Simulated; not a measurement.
# The 2H-MoSSe bilayer (2H stacking) between two gates, part 2 of 3

How do the bands of the 2H-MoSSe bilayer (2H stacking) follow a displacement field between two gates?

Plane-wave DFT, PBE-D3(BJ), built-in PAW (the session's first sound run).

So far. Step 2 (Relaxation): The lattice constant a goes from 3.250 to 3.214 Å.

**3. Gated layer, displacement field 0**

The slab is cut off from its images along the normal. Two sheets of opposite charge stand for the gates, so the stack stays neutral in a displacement field; barriers ahead of the sheets keep electrons from leaking to them. The uncharged case sets the zero.

The cell differs from the one that the last finished run ended in (c 50.636 → 49.258 Å).

Input file input.yaml:

```yaml
crystal:
  lattice:
    - [3.2142302082, 0.0, 0.0]
    - [-1.6071151041, 2.7836050139, 0.0]
    - [0.0, 0.0, 49.2580264152]
  atoms:
    - { symbol: Se, position: [0.3333333333, 0.6666666667, 0.4039950735] }
    - { symbol: Mo, position: [0.0, 0.0, 0.438701395] }
    - { symbol: S, position: [0.3333333333, 0.6666666667, 0.4698193425] }
    - { symbol: Se, position: [0.0, 0.0, 0.5301674315] }
    - { symbol: Mo, position: [0.3333333333, 0.6666666667, 0.5648625612] }
    - { symbol: S, position: [0.0, 0.0, 0.5960049265] }
  periodic: [true, true, false]
  symmetry: { detect: true }
kpoints:
  mp_grid: { grid: [24, 24, 1] }
  band_path:
    path: [[0, 0, 0], [0.5, 0, 0], [0.33333333, 0.33333333, 0], [0, 0, 0]]
    npoints: 16
hamiltonian:
  xc: pbe
  dispersion: d3bj
scf:
  occupations: { method: fermi_dirac, width: 0.05 }
  convergence: { dr2_threshold: 1.0e-10 }
output:
  forces: true
  eigenvalues: true
  dos: { projected: true, e_range: [-3, 3], de: 0.01 }
  write_potential: true
  write_density: true
  volumetric_format: npy
  elf: true
external_charges:
  - { charge: 0, barrier: 10, axis: 3, height: 32.858, sigma: 0.25 }
  - { charge: 0, barrier: 10, axis: 3, height: 16.4, sigma: 0.25 }
```

Command:

```
$ dft run input.yaml --threads 4 --pin off --max-ram 6144MiB --backend cpu --events-out ev --progress --plain --runs-dir out
```

Numbers of over 12 decimals in the logs are rounded to 6 here.

What it wrote:

```text
[...]
Crystal: 6 atoms, lattice volume = 440.719 Å³
Basis set: ecut = 420 eV, 8769 PW (Γ), exchange–correlation on 48×48×720 points (8 copies of the dense FFT grid, shifted against one another)
Bands: 44, of which v1, the nominal top of the filled ones, is band 36 counted from 1 (35 counted from 0)
Symmetry: 6 space group operations
[...]
k-points: 61 of 576 (time reversal used)
[...]
SCF iter   1: F=—  HF=-22661.267607 eV  |F-HF|=—  |Δ(HF+E_count)|=         —  Δρ=3.35e-3  dr2=2.35e-1  ethr=1.77e-3  ⟨swp⟩=18.3  Hψ=20305  notcnv=0
[...]
SCF iter  15: F=-22661.261162 eV  HF=-22661.261162 eV  |F-HF|=4.95e-10  |Δ(HF+E_count)|=  4.55e-10  Δρ=5.92e-8  dr2=6.28e-11  ethr=1.00e-12  ⟨swp⟩=20.3  Hψ=23172  notcnv=0
SCF 1 converged in 15 iterations: F = -22661.261162 eV  dr2 = 6.28e-11
[...]
NSCF: frozen V_eff on 49 k-points
WARN: The output density's exchange-correlation potential varies sharply where the density is thin. Do not read a vacuum level from v_tot or v_xc, or from such a field of the output density. On a cell that repeats whose density bears no net charge and no dipole along the vacuum's axis use v_es (v_loc + v_h of the components); under efield.dipole_correction with no amplitude use v_es + v_field, which holds any externa [...]
SCF converged after 15 iterations
Free energy (F): -22661.261162 eV
[...]
Internal energy: -22661.261152 eV  (E = F + TS)
E sigma→0 (E₀):  -22661.261157 eV
Entropy (-TS):   -0.000009 eV (-0.002 meV/atom)
Fermi energy:    -4.717505 eV
[...]
--- Forces (eV/Å), atoms and charges each counted from 1 ---
  atom   1  Se     0.00000000    -0.00000000     0.00705670
  atom   2  Mo     0.00000000    -0.00000000     0.00032543
  atom   3  S      0.00000000    -0.00000000    -0.00096227
  atom   4  Se     0.00000000     0.00000000     0.00184990
  atom   5  Mo    -0.00000000     0.00000000    -0.00195648
  atom   6  S     -0.00000000     0.00000000    -0.00385165
  external charge   1     0.00000000     0.00000000     0.00425805
  external charge   2     0.00000000     0.00000000    -0.00672090
  max |Σ_I F_I| component, the external charges' with the atoms': 1.22e-6 eV/Å
--- Band table (eV; the first three rows and the last of 61) ---
  k-point 0: bands = [... 32 lower, -6.4111, -6.4111, -5.7320, -5.1088, -3.0495, -3.0495, -2.6916, -2.6916, ... 4 higher]
  k-point 1: bands = [... 32 lower, -6.4488, -6.4176, -5.7155, -5.1390, -3.0879, -3.0192, -2.8044, -2.7163, ... 4 higher]
  k-point 2: bands = [... 32 lower, -6.5503, -6.4329, -5.7006, -5.2320, -3.2010, -3.0525, -2.9804, -2.7408, ... 4 higher]
  k-point 60: bands = [... 32 lower, -7.8975, -7.4056, -5.9234, -5.2810, -4.2328, -3.5886, -3.2405, -2.5405, ... 4 higher]
```

It took 32 s on 4 threads of Intel Xeon 6975P-C (Granite Rapids), shared host; peak memory 1.5 GiB.

Numbers from this step:

```yaml
gap_along_the_path: 0.8720 eV
smallest_direct_gap_along_the_path: 1.048 eV
gap_the_smaller_of_path_and_mesh: 0.8720 eV
potential_beyond_the_upper_barrier_and_gate_less_the_barrier_from_the_fermi_level: 5.426 eV
```

Running mean over a fixed 2.6 Å (it still follows the layers) of the planar mean; beyond a gate it holds the 10 eV model barrier. Table of electron's electrostatic potential energy less the Fermi level by z:

z (Å), electron's electrostatic potential energy less the Fermi level (eV) and a bar from the least value:
```
        4       14.0 ############################
        5       14.0 ############################
        6       14.0 ############################
        7       14.0 ############################
        8       14.0 ############################
        9       14.0 ############################
       10       14.0 ############################
       11       14.0 ############################
       12       14.0 ############################
       13       14.0 ############################
       14       14.0 ############################
       15       13.8 ############################
       16       10.5 #########################
       17        6.6 ####################
       18        2.9 ################
       19       -1.0 ############
       20       -5.8 #######
       21      -11.0 #
       22      -11.7 
       23       -7.3 #####
       24       -1.7 ###########
       25       -0.5 ############
       26       -3.8 #########
       27       -9.9 ##
       28      -10.9 #
       29       -8.4 ####
       30       -1.4 ###########
       31        3.5 #################
       32        7.1 #####################
       33       11.0 #########################
       34       14.7 #############################
       35       15.4 ##############################
       36       15.4 ##############################
       37       15.4 ##############################
       38       15.4 ##############################
       39       15.4 ##############################
       40       15.4 ##############################
       41       15.4 ##############################
       42       15.4 ##############################
       43       15.4 ##############################
       44       15.4 ##############################
       45       15.4 ##############################
```

The density of states has structure finer than the step of the table below, so its rows give means over 0.2 eV, whole bins alone (the curve runs from -3 to 2.31 eV). Peaks (eV: height): -2.46: 8.45, -2.23: 9.03, -1.77: 10.7, -1.71: 9.64, 1.36: 11.3, 1.63: 11.3, 1.96: 13.4.

The density of states by energy, zero at the Fermi level of the run, which the smearing sets inside the gap; means over each step:

energy (eV), density of states (states/eV a cell) and a bar:
```
     -2.8        6.0 ######################
     -2.6        4.5 ################
     -2.4        5.8 #####################
     -2.2        6.1 ######################
     -2.0        4.6 #################
     -1.8        6.5 #######################
     -1.6        3.6 #############
     -1.4        2.9 ##########
     -1.2        4.1 ###############
     -1.0        3.5 ############
     -0.8        2.0 #######
     -0.6        0.9 ###
     -0.4        0.2 #
     -0.2        0.0 
      0.0        0.0 
      0.2        0.0 
      0.4        0.2 #
      0.6        2.7 ##########
      0.8        4.1 ###############
      1.0        2.8 ##########
      1.2        6.5 #######################
      1.4        7.3 ##########################
      1.6        5.9 #####################
      1.8        6.2 ######################
      2.0        8.4 ##############################
      2.2        4.6 ################
```

Projected DOS per atom over height of the atomic layer and energy from the Fermi level. Layers: Se Mo S Se Mo S from below.

Values in states/eV, 22 rows by 6 columns, each cell a mean:
```
0.32 0.76 0.39 0.58 1.98 0.83
0.65 1.44 0.66 0.88 3.27 0.85
0.43 1.37 0.76 0.54 2.53 0.47
0.67 2.45 0.76 0.51 1.73 0.28
0.89 3.11 0.67 0.41 1.12 0.18
0.50 2.13 0.25 0.02 0.05 0.01
0.83 2.32 0.40 0.06 0.15 0.02
0.26 0.68 0.13 0.03 0.06 0.01
0.00 0.00 0.00 0.00 0.00 0.00
0.00 0.00 0.00 0.00 0.00 0.00
0.00 0.00 0.00 0.00 0.00 0.00
0.00 0.03 0.04 0.05 0.21 0.05
0.00 0.02 0.02 0.17 1.05 0.23
0.01 0.16 0.14 0.44 1.69 0.74
0.04 0.35 0.15 0.61 1.86 0.89
0.22 1.11 0.30 0.40 0.54 0.37
0.49 2.01 0.70 1.06 0.87 0.53
0.35 1.21 0.55 0.98 0.79 0.72
0.85 0.77 0.46 1.41 1.22 1.01
1.11 0.84 0.56 1.38 0.73 1.14
1.21 1.12 0.75 0.63 0.47 0.54
1.25 0.96 0.98 0.40 1.10 0.81
```
Columns: height of the atomic layer (Å) from 19.9 to 29.4 (not evenly spaced); rows upwards: energy from the Fermi level (eV) from -2.98 to 2.27.

Electronic bands along the path, in eV, zero at the Fermi level of the run, which the smearing sets inside the gap:

| point | band 33 | band 34 | band 35 | band 36 | band 37 | band 38 | band 39 | band 40 |
| --- | --- | --- | --- | --- | --- | --- | --- | --- |
| Γ | -1.69 | -1.69 | -1.01 | -0.39 | 1.67 | 1.67 | 2.03 | 2.03 |
| halfway | -2.07 | -1.93 | -1.77 | -1.24 | 0.74 | 1.18 | 1.38 | 1.84 |
| M | -1.89 | -1.86 | -1.24 | -1.20 | 1.00 | 1.38 | 1.64 | 2.06 |
| halfway | -2.82 | -2.47 | -1.44 | -0.79 | 0.87 | 1.49 | 1.70 | 1.99 |
| K | -3.18 | -2.69 | -1.21 | -0.56 | 0.48 | 1.13 | 1.48 | 2.18 |
| halfway | -2.31 | -1.80 | -1.73 | -1.15 | 0.48 | 1.09 | 1.18 | 1.67 |
| Γ | -1.69 | -1.69 | -1.01 | -0.39 | 1.67 | 1.67 | 2.03 | 2.03 |

Electrostatic potential energy in the ca plane at fractional y = 0.667, with atoms of Se and S and Mo within 0.2 Å of it. With pseudopotentials it is smooth inside the atoms' cores, unlike the true potential.

Values in eV, 5 rows by 16 columns, each cell a mean:
```
  9   9   9   8   0  -1  -2  -5 -15 -16  -4  -1  -4 -15  -6  -6
  9   9   9   8   0  -1  -5 -12 -11 -12  -9  -3  -3 -10 -10 -14
  9   9   9   8   0  -1 -14 -21 -11 -11 -38 -13  -1  -4 -30 -45
  9   9   9   8   0  -1 -15 -17 -12 -13 -40 -16  -1  -3 -34 -48
  9   9   9   8   0  -1  -8 -19 -10 -10 -20  -5  -2  -7 -17 -27
```
Columns run along c (16.0 Å, from fractional 0.26 to 0.58 of the cell; values clipped at the 3rd and 97th percentile), rows up along a (3.2 Å). Atoms in or near the plane, at fractional coordinates: Se at (0.40, 0.33), S at (0.47, 0.33), Mo at (0.56, 0.33).

ELF in the ca plane at fractional y = 0.667, with atoms of Se and S and Mo within 0.2 Å of it. It is the smooth field of the valence electrons, not physical close to the nuclei.

Ten even steps from '0' (0.00) to '9' (0.93), each cell a mean:
```
00000000000000000123332233123321015777753224
00000000000000000112321133112210026777753234
00000000000000023567764222357764113667642222
00000000000001257888777422588898401244325664
00000000000002479995357423673389710012247667
00000000000002479984256423762289710012247567
00000000000001368997677422687799500234335774
00000000000000124677775222368875103566532332
```
Columns run along c (16.0 Å, from fractional 0.26 to 0.58 of the cell), rows up along a (3.2 Å). Atoms in or near the plane, at fractional coordinates: Se at (0.40, 0.33), S at (0.47, 0.33), Mo at (0.56, 0.33).

Valence density in the ca plane at fractional y = 0.667, with atoms of Se and S and Mo within 0.2 Å of it. It is the smooth field of the valence electrons, not physical close to the nuclei.

Values in e/Å³, 5 rows by 16 columns, each cell a mean:
```
 0  0  0  0  0  0  0  1  0  0  0  0  0  0  0  0
 0  0  0  0  0  0  0  0  0  0  0  0  0  1  0  0
 0  0  0  0  0  8  1  0  1  1  0  0  1  4  1  0
 0  0  0  0  0 15  2  0  1  1  0  0  1  6  2  0
 0  0  0  0  0  1  1  0  1  0  0  0  0  1  1  0
```
Columns run along c (16.0 Å, from fractional 0.29 to 0.62 of the cell), rows up along a (3.2 Å). Atoms in or near the plane, at fractional coordinates: Se at (0.40, 0.33), S at (0.47, 0.33), Mo at (0.56, 0.33).

The gap, the smaller of path and mesh, is 0.872 eV.

**4. Gated layer, displacement field 0.905 V/nm**

Changes to input.yaml since step 3:

```diff
@@ -28,3 +28,2 @@
   eigenvalues: true
-  dos: { projected: true, e_range: [-3, 3], de: 0.01 }
   write_potential: true
@@ -32,5 +31,6 @@
   volumetric_format: npy
-  elf: true
 external_charges:
   - { charge: 0, barrier: 10, axis: 3, height: 32.858, sigma: 0.25 }
+  - { charge: -0.004474, axis: 3, height: 34.358, sigma: 0.5 }
   - { charge: 0, barrier: 10, axis: 3, height: 16.4, sigma: 0.25 }
+  - { charge: 0.004474, axis: 3, height: 14.9, sigma: 0.5 }
```

What it wrote:

```text
[...]
Crystal: 6 atoms, lattice volume = 440.719 Å³
Basis set: ecut = 420 eV, 8769 PW (Γ), exchange–correlation on 48×48×720 points (8 copies of the dense FFT grid, shifted against one another)
Bands: 44, of which v1, the nominal top of the filled ones, is band 36 counted from 1 (35 counted from 0)
Symmetry: 6 space group operations
[...]
k-points: 61 of 576 (time reversal used)
[...]
SCF iter   1: F=—  HF=-22663.682682 eV  |F-HF|=—  |Δ(HF+E_count)|=         —  Δρ=4.00e-2  dr2=1.10e1  ethr=3.10e-3  ⟨swp⟩=19.0  Hψ=20140  notcnv=0
[...]
SCF iter  18: F=-22661.253173 eV  HF=-22661.253173 eV  |F-HF|=1.05e-9  |Δ(HF+E_count)|=   1.25e-9  Δρ=5.68e-8  dr2=1.42e-11  ethr=1.00e-12  ⟨swp⟩=24.8  Hψ=21537  notcnv=0
SCF 1 converged in 18 iterations: F = -22661.253173 eV  dr2 = 1.42e-11
[...]
SCF converged after 18 iterations
Free energy (F): -22661.253173 eV
[...]
Internal energy: -22661.253158 eV  (E = F + TS)
E sigma→0 (E₀):  -22661.253165 eV
Entropy (-TS):   -0.000016 eV (-0.003 meV/atom)
Fermi energy:    -4.729252 eV
[...]
--- Forces (eV/Å), atoms and charges each counted from 1 ---
  atom   1  Se     0.00000000    -0.00000000     0.01100106
  atom   2  Mo     0.00000000    -0.00000000    -0.00835214
  atom   3  S     -0.00000000    -0.00000000     0.00462381
  atom   4  Se    -0.00000000     0.00000000     0.00572161
  atom   5  Mo    -0.00000000     0.00000000    -0.00951027
  atom   6  S      0.00000000     0.00000000    -0.00043648
  external charge   1     0.00000000     0.00000000     0.00403007
  external charge   2     0.00000000     0.00000000    -0.00020250
  external charge   3     0.00000000     0.00000000    -0.00707815
  external charge   4     0.00000000     0.00000000     0.00020225
  max |Σ_I F_I| component, the external charges' with the atoms': 7.46e-7 eV/Å
--- Band table (eV; the first three rows and the last of 61) ---
  k-point 0: bands = [... 32 lower, -6.3837, -6.3837, -5.7337, -5.0948, -3.0882, -3.0882, -2.7371, -2.7371, ... 4 higher]
  k-point 1: bands = [... 32 lower, -6.4214, -6.3961, -5.7157, -5.1242, -3.1271, -3.0574, -2.8500, -2.7622, ... 4 higher]
  k-point 2: bands = [... 32 lower, -6.5232, -6.4228, -5.7002, -5.2137, -3.2444, -3.0943, -3.0179, -2.7874, ... 4 higher]
  k-point 60: bands = [... 32 lower, -7.9070, -7.3776, -5.9656, -5.2542, -4.2749, -3.5611, -3.2741, -2.5835, ... 4 higher]
```

Run time: 35 s. Hardware: 4 threads; peak memory 1.4 GiB.

Numbers from this step:

```yaml
gap_along_the_path: 0.8186 eV
smallest_direct_gap_along_the_path: 0.9793 eV
gap_the_smaller_of_path_and_mesh: 0.8186 eV
potential_beyond_the_upper_barrier_and_gate_less_the_barrier_from_the_fermi_level: 5.831 eV
```

The electronic bands at the labelled points (eV, zero at the Fermi level of the run, which the smearing sets inside the gap):

| point | band 33 | band 34 | band 35 | band 36 | band 37 | band 38 | band 39 | band 40 |
| --- | --- | --- | --- | --- | --- | --- | --- | --- |
| Γ | -1.65 | -1.65 | -1.00 | -0.37 | 1.64 | 1.64 | 1.99 | 1.99 |
| halfway | -2.07 | -1.90 | -1.77 | -1.20 | 0.70 | 1.15 | 1.39 | 1.87 |
| M | -1.92 | -1.89 | -1.20 | -1.16 | 0.97 | 1.35 | 1.68 | 2.10 |
| halfway | -2.78 | -2.43 | -1.47 | -0.75 | 0.84 | 1.52 | 1.68 | 1.97 |
| K | -3.18 | -2.65 | -1.24 | -0.53 | 0.45 | 1.17 | 1.46 | 2.15 |
| halfway | -2.28 | -1.83 | -1.69 | -1.11 | 0.45 | 1.09 | 1.16 | 1.68 |
| Γ | -1.65 | -1.65 | -1.00 | -0.37 | 1.64 | 1.64 | 1.99 | 1.99 |

The gap, the smaller of path and mesh, is 0.819 eV.

**5. Gated layer, displacement field 1.81 V/nm**

Changes to input.yaml since step 4:

```diff
@@ -33,4 +33,4 @@
   - { charge: 0, barrier: 10, axis: 3, height: 32.858, sigma: 0.25 }
-  - { charge: -0.004474, axis: 3, height: 34.358, sigma: 0.5 }
+  - { charge: -0.008947, axis: 3, height: 34.358, sigma: 0.5 }
   - { charge: 0, barrier: 10, axis: 3, height: 16.4, sigma: 0.25 }
-  - { charge: 0.004474, axis: 3, height: 14.9, sigma: 0.5 }
+  - { charge: 0.008947, axis: 3, height: 14.9, sigma: 0.5 }
```

What it wrote:

```text
[...]
Crystal: 6 atoms, lattice volume = 440.719 Å³
Basis set: ecut = 420 eV, 8769 PW (Γ), exchange–correlation on 48×48×720 points (8 copies of the dense FFT grid, shifted against one another)
Bands: 44, of which v1, the nominal top of the filled ones, is band 36 counted from 1 (35 counted from 0)
Symmetry: 6 space group operations
[...]
k-points: 61 of 576 (time reversal used)
[...]
--- Band table (eV; the first three rows and the last of 61) ---
  k-point 0: bands = [... 32 lower, -6.3574, -6.3574, -5.7377, -5.0794, -3.1275, -3.1275, -2.7830, -2.7830, ... 4 higher]
  k-point 1: bands = [... 32 lower, -6.3952, -6.3759, -5.7179, -5.1078, -3.1668, -3.0961, -2.8959, -2.8086, ... 4 higher]
  k-point 2: bands = [... 32 lower, -6.4973, -6.4141, -5.7016, -5.1938, -3.2887, -3.1361, -3.0560, -2.8343, ... 4 higher]
  k-point 60: bands = [... 32 lower, -7.9124, -7.3504, -6.0083, -5.2285, -4.3174, -3.5347, -3.3094, -2.6270, ... 4 higher]
[key lines of the parts left out:]
SCF converged after 17 iterations
Free energy (F): -22661.241895 eV
Fermi energy:    -4.740931 eV
```

It took 37 s on 4 threads; peak memory 1.4 GiB; 2.4 min of CPU time.

Electronic bands along the path, in eV, zero at the Fermi level of the run, which the smearing sets inside the gap:

| point | band 33 | band 34 | band 35 | band 36 | band 37 | band 38 | band 39 | band 40 |
| --- | --- | --- | --- | --- | --- | --- | --- | --- |
| Γ | -1.62 | -1.62 | -1.00 | -0.34 | 1.61 | 1.61 | 1.96 | 1.96 |
| halfway | -2.07 | -1.86 | -1.76 | -1.15 | 0.67 | 1.12 | 1.40 | 1.91 |
| M | -1.96 | -1.92 | -1.16 | -1.12 | 0.94 | 1.32 | 1.72 | 2.14 |
| halfway | -2.75 | -2.40 | -1.50 | -0.71 | 0.81 | 1.53 | 1.67 | 1.96 |
| K | -3.17 | -2.61 | -1.27 | -0.49 | 0.42 | 1.21 | 1.43 | 2.11 |
| halfway | -2.25 | -1.85 | -1.66 | -1.07 | 0.42 | 1.08 | 1.14 | 1.69 |
| Γ | -1.62 | -1.62 | -1.00 | -0.34 | 1.61 | 1.61 | 1.96 | 1.96 |

The gap, the smaller of path and mesh, is 0.762 eV.

**6. Gated layer, displacement field 2.71 V/nm**

Changes to input.yaml since step 5:

```diff
@@ -33,4 +33,4 @@
   - { charge: 0, barrier: 10, axis: 3, height: 32.858, sigma: 0.25 }
-  - { charge: -0.008947, axis: 3, height: 34.358, sigma: 0.5 }
+  - { charge: -0.013421, axis: 3, height: 34.358, sigma: 0.5 }
   - { charge: 0, barrier: 10, axis: 3, height: 16.4, sigma: 0.25 }
-  - { charge: 0.008947, axis: 3, height: 14.9, sigma: 0.5 }
+  - { charge: 0.013421, axis: 3, height: 14.9, sigma: 0.5 }
```

What it wrote:

```text
[...]
Crystal: 6 atoms, lattice volume = 440.719 Å³
Basis set: ecut = 420 eV, 8769 PW (Γ), exchange–correlation on 48×48×720 points (8 copies of the dense FFT grid, shifted against one another)
Bands: 44, of which v1, the nominal top of the filled ones, is band 36 counted from 1 (35 counted from 0)
Symmetry: 6 space group operations
[...]
k-points: 61 of 576 (time reversal used)
[...]
--- Band table (eV; the first three rows and the last of 61) ---
  k-point 0: bands = [... 32 lower, -6.3323, -6.3323, -5.7436, -5.0627, -3.1673, -3.1673, -2.8293, -2.8293, ... 4 higher]
  k-point 1: bands = [... 32 lower, -6.3702, -6.3569, -5.7217, -5.0903, -3.2071, -3.1353, -2.9422, -2.8554, ... 4 higher]
  k-point 2: bands = [... 32 lower, -6.4725, -6.4068, -5.7043, -5.1728, -3.3338, -3.1780, -3.0946, -2.8815, ... 4 higher]
  k-point 60: bands = [... 32 lower, -7.9138, -7.3240, -6.0514, -5.2040, -4.3603, -3.5096, -3.3460, -2.6709, ... 4 higher]
[key lines of the parts left out:]
SCF converged after 18 iterations
Free energy (F): -22661.227327 eV
Fermi energy:    -4.752638 eV
```

Wall time 36 s (4 threads); peak memory 1.4 GiB.

The gap, the smaller of path and mesh, is 0.702 eV.

(Continued in part 3 of 3.)

[Logs are printed without paths, hosts, clocks, repeated set-up lines and the standing remarks that a program may print on its own settings, such as how far it seeks lower states.]

[Hosts, paths, dates, database ids (printed as entryN), source tags and the programs' standing remarks are cut or masked in the printed files.]

[Maps of the electrostatic potential energy from the program leave out the sawtooth potential of an applied field or a dipole correction, so their vacuum need not be flat; planar profiles and work functions include it.]

[The density of states shown here was stored with 400 of the rows of the run's finer table, so its peaks can read low, often by over a quarter, or be missed, and its means over a window can be off by a tenth or more.]
